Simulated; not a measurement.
# F on Pt(111): change of the work function, part 3 of 4

Wanted: Δφ(θ) for F/Pt(111), starting from the fcc site.

Plane-wave DFT, PBE, built-in PAW (set soft_1); PAW set soft_1.

So far, work function, upper face (eV): step 2 (the clean slab) 5.70; step 3 (37 atoms, coverage 0.111 ML, cell 3x3) 6.08.

## 4. The covered slab, k-mesh 6×6×1, coverage 0.25 ML

System of this step: Pt16F (F/Pt(111)). The cell holds 17 atoms: 16 Pt and 1 F. Cell: a = 5.544 Å, b = 5.544 Å, c = 26.084 Å, α = 90.0°, β = 90.0°, γ = 60.0°. Vacuum lies along c.

Another coverage, to see how the dipoles act on each other as their distance changes.

File input.yaml:

```yaml
crystal:
  lattice:
    - [5.5437171645, 1.0e-10, 0.0]
    - [2.7718585822, 4.8009998959, 0.0]
    - [0.0, 0.0, 26.0841810294]
  atoms:
    - { symbol: Pt, position: [0.0, 0.0, 0.3450367098] }
    - { symbol: Pt, position: [0.1666666667, 0.1666666667, 0.4318024416] }
    - { symbol: Pt, position: [0.3333333333, 0.3333333333, 0.5202269161] }
    - { symbol: Pt, position: [0.0, 0.0, 0.6097530974] }
    - { symbol: Pt, position: [0.0, 0.5, 0.3450367098] }
    - { symbol: Pt, position: [0.1666666667, 0.6666666667, 0.4318024416] }
    - { symbol: Pt, position: [0.3333333333, 0.8333333333, 0.5202269161] }
    - { symbol: Pt, position: [0.0, 0.5, 0.6097530974] }
    - { symbol: Pt, position: [0.5, 0.0, 0.3450367098] }
    - { symbol: Pt, position: [0.6666666667, 0.1666666667, 0.4318024416] }
    - { symbol: Pt, position: [0.8333333333, 0.3333333333, 0.5202269161] }
    - { symbol: Pt, position: [0.5, 0.0, 0.6097530974] }
    - { symbol: Pt, position: [0.5, 0.5, 0.3450367098] }
    - { symbol: Pt, position: [0.6666666667, 0.6666666667, 0.4318024416] }
    - { symbol: Pt, position: [0.8333333333, 0.8333333333, 0.5202269161] }
    - { symbol: Pt, position: [0.5, 0.5, 0.6097530974] }
    - { symbol: F, position: [0.1666666667, 0.1666666667, 0.6549632902] }
kpoints:
  mp_grid: { grid: [6, 6, 1] }
hamiltonian:
  xc: pbe
  pseudopotentials: { kind: paw, paw: { folder: soft_1 } }
scf:
  occupations: { method: fermi_dirac, width: 0.1 }
  convergence: { dr2_threshold: 1.0e-08 }
efield:
  axis: 3
  dipole_correction: true
  ramp_position: 0.97
  ramp_width: 0.06
relax:
  f_tol: 0.02
  max_steps: 60
  constraints: [{ sites: [0, 1, 4, 5, 8, 9, 12, 13] }]
output:
  dos: { projected: true, e_range: [-8, 4] }
  write_potential: true
  write_density: true
  volumetric_format: npy
  elf: true
```

Started as:

```bash
dft run input.yaml --threads 4 --pin off --max-ram 16384MiB --backend cpu --events-out ev --progress --plain --runs-dir out
```

Numbers of over 12 decimals in the logs are rounded to 6 here.

Output:

```text
[...]
Crystal: 17 atoms, lattice volume = 694.241 Å³
Basis set: ecut = 420 eV, 13611 PW (Γ), exchange–correlation on 80×80×360 points (8 copies of the dense FFT grid, shifted against one another)
Bands: 177, of which v1, the nominal top of the filled ones, is band 148 counted from 1 (147 counted from 0)
Symmetry: 6 space group operations
[...]
k-points: 7 of 36 (time reversal used)
[...]
SCF iter   1: F=—  HF=-201202.357756 eV  |F-HF|=—  |Δ(HF+E_count)|=         —  Δρ=5.53e-2  dr2=2.67e1  ethr=3.10e-3  p=0.000 e·Å  D=3.58e-7 V/Å  ΔV_dip=-0.00 eV  dr2_dipole=2.39e0  V_vac-E_F(+/−)=4.61/4.61 eV  ⟨swp⟩=7.3  Hψ=5035  notcnv=0  defer=39
[...]
SCF iter  16: F=-201196.520197 eV  HF=-201196.520197 eV  |F-HF|=7.04e-9  |Δ(HF+E_count)|=   2.40e-8  Δρ=4.32e-7  dr2=3.08e-9  ethr=3.39e-12  p=0.069 e·Å  D=1.79e-2 V/Å  ΔV_dip=-0.47 eV  dr2_dipole=3.66e-12  V_vac-E_F(+/−)=5.21/5.68 eV  ⟨swp⟩=15.7  Hψ=8640  notcnv=0
SCF 1 converged in 16 iterations: F = -201196.520197 eV  dr2 = 3.08e-9
[...]
relax step   1: F+E_penalty+E_count = -201196.52019701 eV  Δ(F+E_penalty+E_count) = +0.000e0 eV  max|allowed force component| = 6.012e0 eV/Å  Δτ_max = 0.0000 Å  (16 SCF iters, accepted)
[...]
SCF iter  14: F=-201197.494501 eV  HF=-201197.494501 eV  |F-HF|=1.75e-9  |Δ(HF+E_count)|=   2.86e-8  Δρ=3.66e-7  dr2=3.69e-9  ethr=3.39e-12  p=0.020 e·Å  D=5.13e-3 V/Å  ΔV_dip=-0.13 eV  dr2_dipole=4.64e-10  V_vac-E_F(+/−)=5.56/5.69 eV  ⟨swp⟩=15.0  Hψ=8485  notcnv=0
SCF 2 converged in 14 iterations: F = -201197.494501 eV  dr2 = 3.69e-9
[...]
relax step   2: F+E_penalty+E_count = -201197.49450077 eV  Δ(F+E_penalty+E_count) = -9.743e-1 eV  max|allowed force component| = 2.424e0 eV/Å  Δτ_max = 0.1980 Å  (14 SCF iters, accepted)
SCF iter   1: F=—  HF=-201198.068640 eV  |F-HF|=—  |Δ(HF+E_count)|=         —  Δρ=8.22e-3  dr2=3.49e0  ethr=1.43e-3  p=0.020 e·Å  D=5.13e-3 V/Å  ΔV_dip=-0.13 eV  dr2_dipole=1.29e0  V_vac-E_F(+/−)=5.59/5.72 eV  ⟨swp⟩=4.6  Hψ=2757  notcnv=0  defer=78
[...]
SCF iter  13: F=-201197.971976 eV  HF=-201197.971976 eV  |F-HF|=3.19e-8  |Δ(HF+E_count)|=   1.17e-8  Δρ=7.06e-7  dr2=9.56e-9  ethr=3.39e-12  p=-0.048 e·Å  D=-1.26e-2 V/Å  ΔV_dip=0.33 eV  dr2_dipole=9.10e-10  V_vac-E_F(+/−)=6.02/5.69 eV  ⟨swp⟩=13.6  Hψ=9308  notcnv=0
SCF 3 converged in 13 iterations: F = -201197.971976 eV  dr2 = 9.56e-9
relax step   3: F+E_penalty+E_count = -201197.97197583 eV  Δ(F+E_penalty+E_count) = -4.775e-1 eV  max|allowed force component| = 1.074e0 eV/Å  Δτ_max = 0.1948 Å  (13 SCF iters, accepted)
[...]
relax step   4: F+E_penalty+E_count = -201198.10610425 eV  Δ(F+E_penalty+E_count) = -1.341e-1 eV  max|allowed force component| = 1.933e-1 eV/Å  Δτ_max = 0.1898 Å  (13 SCF iters, accepted)
[...]
relax step   5: F+E_penalty+E_count = -201198.09914024 eV  Δ(F+E_penalty+E_count) = +6.964e-3 eV  max|allowed force component| = 3.329e-1 eV/Å  Δτ_max = 0.0419 Å  (12 SCF iters, rejected (line search))
SCF iter   1: F=—  HF=-201198.110789 eV  |F-HF|=—  |Δ(HF+E_count)|=         —  Δρ=1.85e-3  dr2=9.62e-2  ethr=3.54e-4  p=-0.132 e·Å  D=-3.44e-2 V/Å  ΔV_dip=0.90 eV  dr2_dipole=2.89e-2  V_vac-E_F(+/−)=6.59/5.69 eV  ⟨swp⟩=2.7  Hψ=2000  notcnv=0  defer=88
[...]
SCF iter  11: F=-201198.108536 eV  HF=-201198.108536 eV  |F-HF|=2.78e-8  |Δ(HF+E_count)|=   1.23e-7  Δρ=6.79e-7  dr2=5.52e-9  ethr=3.39e-12  p=-0.130 e·Å  D=-3.38e-2 V/Å  ΔV_dip=0.88 eV  dr2_dipole=4.99e-11  V_vac-E_F(+/−)=6.58/5.70 eV  ⟨swp⟩=12.9  Hψ=9368  notcnv=0
SCF 6 converged in 11 iterations: F = -201198.108536 eV  dr2 = 5.52e-9
relax step   6: F+E_penalty+E_count = -201198.10853636 eV  Δ(F+E_penalty+E_count) = -2.432e-3 eV  max|allowed force component| = 6.196e-3 eV/Å  Δτ_max = 0.0173 Å  (11 SCF iters, accepted)
[...]
WARN: The input density's exchange-correlation potential varies sharply where the density is thin. Do not read a vacuum level from v_tot or v_xc, or from such a field of the output density. On a cell that repeats whose density bears no net charge and no dipole along the vacuum's axis use v_es (v_loc + v_h of the components); under efield.dipole_correction with no amplitude use v_es + v_field, which holds any external [...]
SCF converged after 11 iterations
Free energy (F): -201198.108536 eV
[...]
Internal energy: -201197.158367 eV  (E = F + TS)
E sigma→0 (E₀):  -201197.633452 eV
Entropy (-TS):   -0.950169 eV (-55.892 meV/atom)
Fermi energy:    4.218231 eV
Dipole field:    D = -0.033850 V/Å  (p = -0.129869 e·Å, saw-weighted, corrected)
Work function:   Φ+ = 6.5834 eV   Φ− = 5.7004 eV
[...]
--- Forces (eV/Å), atoms counted from 1 ---
  atom   1  Pt     0.00077237     0.00044593    -0.45317221
  atom   2  Pt     0.00000000     0.00000000     0.38477015
  atom   3  Pt     0.00423839     0.00244703    -0.00003505
  atom   4  Pt     0.00055252     0.00031900     0.00314153
  atom   5  Pt     0.00000000    -0.00089185    -0.45317221
  atom   6  Pt    -0.11123223     0.06421996     0.55034274
  atom   7  Pt     0.00000000    -0.00489407    -0.00003505
  atom   8  Pt     0.00000000    -0.00063800     0.00314153
  atom   9  Pt    -0.00077237     0.00044593    -0.45317221
  atom  10  Pt     0.00000000    -0.12843991     0.55034274
  atom  11  Pt    -0.00423839     0.00244703    -0.00003505
  atom  12  Pt    -0.00055252     0.00031900     0.00314153
  atom  13  Pt    -0.00000000     0.00000000    -0.67661059
  atom  14  Pt     0.11123223     0.06421996     0.55034274
  atom  15  Pt     0.00000000    -0.00000000    -0.00619599
  atom  16  Pt    -0.00000000     0.00000000    -0.00401035
  atom  17  F     -0.00000000    -0.00000000     0.00120225
  max |Σ_I F_I| component: 1.35e-5 eV/Å
--- Band table (eV; the first three rows and the last of 7) ---
  k-point 0: bands = [... 144 lower, 4.4973, 4.5378, 4.7416, 4.7793, 4.7793, 4.8145, 4.8255, 4.8255, ... 25 higher]
  k-point 1: bands = [... 144 lower, 4.2269, 4.2960, 4.3434, 4.3453, 4.4722, 4.5449, 4.5731, 4.5749, ... 25 higher]
  k-point 2: bands = [... 144 lower, 3.9318, 4.0240, 4.1782, 4.1975, 4.2627, 4.3120, 4.3125, 4.5391, ... 25 higher]
  k-point 6: bands = [... 144 lower, 3.7861, 3.8217, 3.8245, 3.8756, 3.9094, 3.9203, 3.9621, 4.0466, ... 25 higher]
--- Relaxed structure (6 steps of the walk, 5 accepted, 0 SCFs on fresh bases) ---
  F+E_penalty+E_count = -201198.10853636 eV   max|allowed force component| = 6.196e-3 eV/Å
  atoms:
[...]
- { symbol: Pt, position: [0.166667, 0.166667, 0.4318024416] }
    - { symbol: Pt, position: [0.333040, 0.333040, 0.519149] }
    - { symbol: Pt, position: [-0.00194176, -0.00194176, 0.609560] }
    - { symbol: Pt, position: [0.0, 0.5, 0.3450367098] }
    - { symbol: Pt, position: [0.166667, 0.666667, 0.4318024416] }
    - { symbol: Pt, position: [0.333040, 0.833920, 0.519149] }
    - { symbol: Pt, position: [-0.00194176, 0.503884, 0.609560] }
    - { symbol: Pt, position: [0.5, -1.7959490103280128e-17, 0.3450367098] }
    - { symbol: Pt, position: [0.666667, 0.166667, 0.4318024416] }
    - { symbol: Pt, position: [0.833920, 0.333040, 0.519149] }
    - { symbol: Pt, position: [0.503884, -0.00194176, 0.609560] }
    - { symbol: Pt, position: [0.500000, 0.5, 0.3450367098] }
    - { symbol: Pt, position: [0.666667, 0.666667, 0.4318024416] }
    - { symbol: Pt, position: [0.833333, 0.833333, 0.523873] }
    - { symbol: Pt, position: [0.500000, 0.5, 0.607475] }
    - { symbol: F, position: [0.166667, 0.166667, 0.675599] }
```

It took 3.3 min on 4 threads of Arm Neoverse V1, shared host; peak memory 2.9 GiB; 13 min of CPU time.

Relaxation path:

```csv
step,energy less that of the first step (eV),largest force component (eV/Å)
1,0.0000,6.0122
2,-0.9743,2.4237
3,-1.4518,1.0739
4,-1.5859,0.1933
5,-1.5789,0.3329
6,-1.5883,0.0062
```

Relaxation step 5 was tried and not accepted.

The run keeps the 6 symmetry operations that it works with, so distortions that break them were not tested.

The atoms that moved most (Å):

```csv
atom,dx,dy,dz,length
F17,0.000,0.000,0.538,0.538
Pt15,0.000,0.000,0.095,0.095
Pt16,0.000,0.000,-0.059,0.059
Pt11,0.002,-0.001,-0.028,0.028
Pt7,0.000,0.003,-0.028,0.028
Pt3,-0.002,-0.001,-0.028,0.028
Pt4,-0.016,-0.009,-0.005,0.019
Pt12,0.016,-0.009,-0.005,0.019
```

The relaxed structure:

```cif
data_structure
_symmetry_space_group_name_H-M 'P 1'
_symmetry_Int_Tables_number 1
_cell_length_a 5.5437
_cell_length_b 5.5437
_cell_length_c 26.0842
_cell_angle_alpha 90.000
_cell_angle_beta 90.000
_cell_angle_gamma 60.000
_cell_volume 694.24
loop_
_atom_site_label
_atom_site_type_symbol
_atom_site_fract_x
_atom_site_fract_y
_atom_site_fract_z
_atom_site_occupancy
Pt1 Pt 0.00000 0.00000 0.34504 1
Pt2 Pt 0.16667 0.16667 0.43180 1
Pt3 Pt 0.33304 0.33304 0.51915 1
Pt4 Pt 0.99806 0.99806 0.60956 1
Pt5 Pt 0.00000 0.50000 0.34504 1
Pt6 Pt 0.16667 0.66667 0.43180 1
Pt7 Pt 0.33304 0.83392 0.51915 1
Pt8 Pt 0.99806 0.50388 0.60956 1
Pt9 Pt 0.50000 0.00000 0.34504 1
Pt10 Pt 0.66667 0.16667 0.43180 1
Pt11 Pt 0.83392 0.33304 0.51915 1
Pt12 Pt 0.50388 0.99806 0.60956 1
Pt13 Pt 0.50000 0.50000 0.34504 1
Pt14 Pt 0.66667 0.66667 0.43180 1
Pt15 Pt 0.83333 0.83333 0.52387 1
Pt16 Pt 0.50000 0.50000 0.60748 1
F17 F 0.16667 0.16667 0.67560 1
```

Numbers from this step:

```
energy at zero smearing        : -201197.6335 eV
work function, upper face      : 6.583 eV
work function, lower face      : 5.700 eV
dipole along the normal        : -0.1299 e·Å
step between the vacuum levels : 0.8830 eV
```

The density of states has structure finer than the step of the table below, so its rows give means over 0.5 eV, whole bins alone (the curve runs from -8 to 1.98 eV). Peaks (eV: height): -4.27: 55.3, -3.25: 42.9, -3.16: 53.7, -2.98: 48.9, -2.89: 43.0, -2.53: 45.5, -0.27: 42.2.

Table of density of states by energy, zero at the Fermi level; means over each step:

```csv
energy (eV),density of states (states/eV a cell)
-7.5,2.39
-7.0,6.63
-6.5,12.6
-6.0,20.1
-5.5,20.9
-5.0,19.1
-4.5,23.6
-4.0,22.7
-3.5,28.3
-3.0,31.8
-2.5,20.0
-2.0,24.6
-1.5,22.2
-1.0,26.1
-0.5,23.2
0.0,30.0
0.5,10.3
1.0,5.66
1.5,4.20
```

Projected DOS per atom over height of the atomic layer and energy from the Fermi level. Layers: Pt4 Pt4 Pt4 Pt4 F from below.

Ten even steps from '_' (0.02 states/eV) to '@' (3.22 states/eV), each cell a mean:
```
__________
__________
..____..__
::::::::__
++****++..
++----++__
++==--++__
++----++__
++----++..
==----==..
**----++::
##**++++..
==++++==::
--==++--@@
--------**
::--------
--====::..
::++==--..
..----..__
__....____
__________
__________
```
Columns: height of the atomic layer (Å) from 9 to 17.6 (not evenly spaced); rows upwards: energy from the Fermi level (eV) from -7.96 to 1.95.

Valence density in the ca plane at fractional y = 0.167, with atoms of Pt and F within 0.2 Å of it. It is the smooth field of the valence electrons, not physical close to the nuclei.

Ten steps, logarithmic in the rise over the least value, from '0' (0 e/Å³) to '9' (11 e/Å³), each cell a mean:
```
66432233322456543346642111000000000000000000
65432333322456543345642100000000000000000000
44333466532345432234432100000000000000000000
33334789753233322223321100000000000000000000
22234899863222221122221000000000000000000000
33234799853222221223321000000000000000000000
44333577643334322234432100000000000000000000
55432344332355532345542100000000000000000000
66432233222456543346642110000000000000000000
55432344432355532345542222100000000000000000
43333578643334322233333465310000000000000000
22234799863223221122224798520000000000000000
22234899963222221122224899620000000000000000
33334789753233322223323677410000000000000000
44333466532344432234432343200000000000000000
```
Columns run along c (16.0 Å, from fractional 0.34 to 0.95 of the cell), rows up along a (5.5 Å). Atoms in or near the plane, at fractional coordinates: Pt at (0.43, 0.17), Pt at (0.43, 0.67), F at (0.68, 0.17).

Electrostatic potential energy in the ca plane at fractional y = 0.167, with atoms of Pt and F within 0.2 Å of it. With pseudopotentials it is smooth inside the atoms' cores, unlike the true potential.

Ten even steps from '0' (-47 eV) to '9' (11 eV), each cell a mean:
```
34689888898743478864468999999999999999999999
34689888888743478864468999999999999999999999
66888643588866789876679999999999999999999999
88887200158888899988889999999999999999999999
99986000038998999999999999999999999999999999
88986100048988899998899999999999999999999999
77888411378887889987789999999999999999999999
45788876788854688875578999999999999999999999
33689888898742478863368999999999999999999999
55788866788754588875578999999999999999999999
77888410378877789987789867999999999999999999
88986100048988899998898412799999999999999999
99986000038998999999898301699999999999999999
88887200158888899988889634899999999999999999
66788643588876789876678999999999999999999999
```
Columns run along c (16.0 Å, from fractional 0.34 to 0.95 of the cell; values clipped at the 3rd and 97th percentile), rows up along a (5.5 Å). Atoms in or near the plane, at fractional coordinates: Pt at (0.43, 0.17), Pt at (0.43, 0.67), F at (0.68, 0.17).

ELF in the ca plane at fractional y = 0.167, with atoms of Pt and F within 0.2 Å of it. It is the smooth field of the valence electrons, not physical close to the nuclei.

Ten even steps from '0' (0.00) to '9' (0.80), each cell a mean:
```
55432233322355432344542112110000000000000000
55432233322355432344543100000000000000000000
43333455433334332233433200000000000000000000
33333677643333322223333210000000000000000000
33333677642333221123332110000000000000000000
33333677643333221123332110000000000000000000
33333566533333322233333200000000000000000000
44332334333344432344443100000000000000000000
55432233322355432345542101000000000000000000
44332344333344432334431245420000000000000000
33333566533333322233322799841000000000000000
33333677643333221122215989962000000000000000
33333677642333221122215979962000000000000000
33333677643333321223213899952000000000000000
43333355433334332234421477631000000000000000
```
Columns run along c (16.0 Å, from fractional 0.34 to 0.95 of the cell), rows up along a (5.5 Å). Atoms in or near the plane, at fractional coordinates: Pt at (0.43, 0.17), Pt at (0.43, 0.67), F at (0.68, 0.17).

The relaxation took 6 steps and lowered the energy by 1.6 eV; the largest force on the free atoms ends at 0.0062 eV/Å.

By hand: a sheet of dipoles makes a step −p/(ε₀A) in the electron's potential. With e/ε₀ = 180.95 V·Å, p = -0.1299 e·Å and A = 26.62 Å², that is −180.95 × (-0.1299) / 26.62 = +0.883 eV, and the two vacuum levels of the run differ by +0.883 eV.

The covered face has 6.58 eV, +0.88 eV against the clean one; the bare back face has moved by +0.03 eV, a measure of how thin the slab is.

[end of part 3 of 4]

[Logs are printed without paths, hosts, clocks, repeated set-up lines and the standing remarks that a program may print on its own settings, such as how far it seeks lower states.]

[Hosts, paths, dates, database ids (printed as entryN), source tags and the programs' standing remarks are cut or masked in the printed files.]

[Maps of the electrostatic potential energy from the program leave out the sawtooth potential of an applied field or a dipole correction, so their vacuum need not be flat; planar profiles and work functions include it.]

[The density of states shown here was stored with 400 of the rows of the run's finer table, so its peaks can read low, often by over a quarter, or be missed, and its means over a window can be off by a tenth or more.]
